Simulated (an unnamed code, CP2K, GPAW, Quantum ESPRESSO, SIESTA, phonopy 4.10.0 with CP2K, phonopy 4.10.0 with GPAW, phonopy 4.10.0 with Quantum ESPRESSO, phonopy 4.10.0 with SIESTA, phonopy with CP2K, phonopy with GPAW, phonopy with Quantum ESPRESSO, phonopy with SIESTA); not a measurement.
## Cs3HS (Pm-3m): frozen phonons in the unit cell

Wanted: relaxed cell and Γ modes of Cs3HS (Pm-3m), from more than one program.

Method: DFT PBEsol, plane waves, GBRV ultrasoft pseudopotentials (first level), in Quantum ESPRESSO 7.5.

The structure was built from a prototype and need not be the compound's stable phase.

**1. The structure**

Symmetry: Pm-3m, No. 221, cubic system. Conventional cell: a = 6.669 Å, b = 6.669 Å, c = 6.669 Å, α = 90.00°, β = 90.00°, γ = 90.00°. H has 12 Cs at 4.72 Å nearest. Nearest to S lie 6 Cs at 3.33 Å. Nearest to Cs lie 2 S at 3.33 Å. Farther neighbours and most contacts between anions are not listed.

**2. A probe with smearing**

A cheap run with smearing and empty bands tells whether the crystal has a gap, which sets the smearing width and the k meshes later on.

This step: DFT PBEsol, scalar-relativistic, plane waves, PAW; PAW set soft_1 (unnamed code).

Contents of input.yaml:

```yaml
crystal:
  lattice:
    - [6.669, 0.0, 0.0]
    - [0.0, 6.669, 0.0]
    - [0.0, 0.0, 6.669]
  atoms:
    - { symbol: H, position: [0.0, 0.0, 0.0] }
    - { symbol: S, position: [0.5, 0.5, 0.5] }
    - { symbol: Cs, position: [0.5, 0.5, 0.0] }
    - { symbol: Cs, position: [0.5, 0.0, 0.5] }
    - { symbol: Cs, position: [0.0, 0.5, 0.5] }
kpoints:
  mp_grid: { grid: [4, 4, 4] }
hamiltonian:
  xc: pbesol
  pseudopotentials: { kind: paw, paw: { folder: soft_1 }, xc_functional: pbe }
scf:
  occupations: { method: gaussian, width: 0.1 }
output:
  forces: true
  stress: true
  eigenvalues: true
```

Launch:

```
$ dft run input.yaml --threads 4 --pin off --max-ram 9216MiB --backend cpu --events-out ev --progress --plain --runs-dir out
```

The runs that follow: relaxing the cell, Quantum ESPRESSO PBEsol; displaced cells, Quantum ESPRESSO PBEsol (own cell); force constants by phonopy, Quantum ESPRESSO PBEsol (own cell); relaxing the cell, GPAW LDA; displaced cells, GPAW LDA (own cell); force constants by phonopy, GPAW LDA (own cell); side by side: Quantum ESPRESSO PBEsol GBRV ultrasoft 40 (own cell) and GPAW LDA 650 (own cell); displaced cells, SIESTA PBEsol SZP; force constants by phonopy, SIESTA PBEsol SZP; the two compared: Quantum ESPRESSO PBEsol GBRV ultrasoft 40 (own cell) and SIESTA PBEsol SZP; displaced cells, CP2K GFN1-xTB; from forces to phonons, CP2K GFN1-xTB; the two compared: Quantum ESPRESSO PBEsol GBRV ultrasoft 40 (own cell) and CP2K GFN1-xTB; the ladder. Settings of the main run: X PBEsol, P GBRV ultrasoft, cutoff 40 Ry, smearing width 0.002 Ry, 4×4×4 k-mesh, own relaxed cell on, 1×1×1 supercell, displacement 0.02 Å, n displaced cells 3.

Before running: what should come out for the highest and lowest optical mode, Quantum ESPRESSO PBEsol GBRV ultrasoft 40 (own cell); and highest optical zone-centre mode (first level)?

With Quantum ESPRESSO PBEsol the optical modes of Cs3HS at the zone centre run from 218i to 148 cm⁻¹, so the structure is a saddle point at this level. Without the LO-TO term the highest polar mode is the transverse one. In the first level's cell, SIESTA PBEsol SZP misses Quantum ESPRESSO PBEsol GBRV ultrasoft 40 by 20 %, and CP2K GFN1-xTB, the farthest, misses it by 55 % of its largest frequency in size (root mean square). Each in its own relaxed cell, GPAW LDA 650 misses Quantum ESPRESSO PBEsol GBRV ultrasoft 40 by 5.0 % of its largest frequency in size (root mean square).

| Property | Result |
| --- | --- |
| highest and lowest optical mode, Quantum ESPRESSO PBEsol GBRV ultrasoft 40 (own cell) | 148 and -218 cm⁻¹ |
| highest and lowest optical mode, GPAW LDA 650 (own cell) | 160 and -233 cm⁻¹ |
| highest and lowest optical mode, SIESTA PBEsol SZP | 206 and -257 cm⁻¹ |
| highest and lowest optical mode, CP2K GFN1-xTB | 61 and -415 cm⁻¹ |
| highest optical zone-centre mode (no LO-TO term) (first level) | 148.1 cm⁻¹ |

Of the further levels GPAW LDA 650 (own cell) and SIESTA PBEsol SZP stand closest, 16 % apart by the same measure. Imaginary modes count as negative numbers here; near zero a small change of the force constants moves a frequency far, so these shares overstate differences in soft modes and another measure could rank the levels otherwise. Every level has imaginary modes at the zone centre, so this structure is a saddle point. No LO-TO term was added to the displaced-cell results, so polar modes near Γ lack their splitting. Fitted and semiempirical models are trusted only near the systems that they were fitted to. These are harmonic frequencies at zero temperature: anharmonic shifts and linewidths and thermal expansion are left out. Spin-orbit coupling is left out, which can matter for the heavy elements here. The unnamed code's run uses PAW files made for PBE under another functional. The structure is a hypothetical one, built on a prototype.

Wall times in the study that this comes from, which may hold more runs than are used here (Cs3HS, 5 atoms, k-mesh 4×4×4), on shared hosts:

| program | run | level | cutoff | basis | supercell | hardware | wall time |
| --- | --- | --- | --- | --- | --- | --- | --- |
| unnamed code | SCF | PBEsol | 420 eV | – | – | 4 threads of Arm Neoverse V1 | 1.6 s |

[Host names and launcher messages were left out of these logs when they were recorded.]

[Logs are printed without paths, hosts, clocks, repeated set-up lines and the standing remarks that a program may print on its own settings, such as how far it seeks lower states.]

[Hosts, paths, dates, database ids (printed as entryN), source tags and the programs' standing remarks are cut or masked in the printed files.]
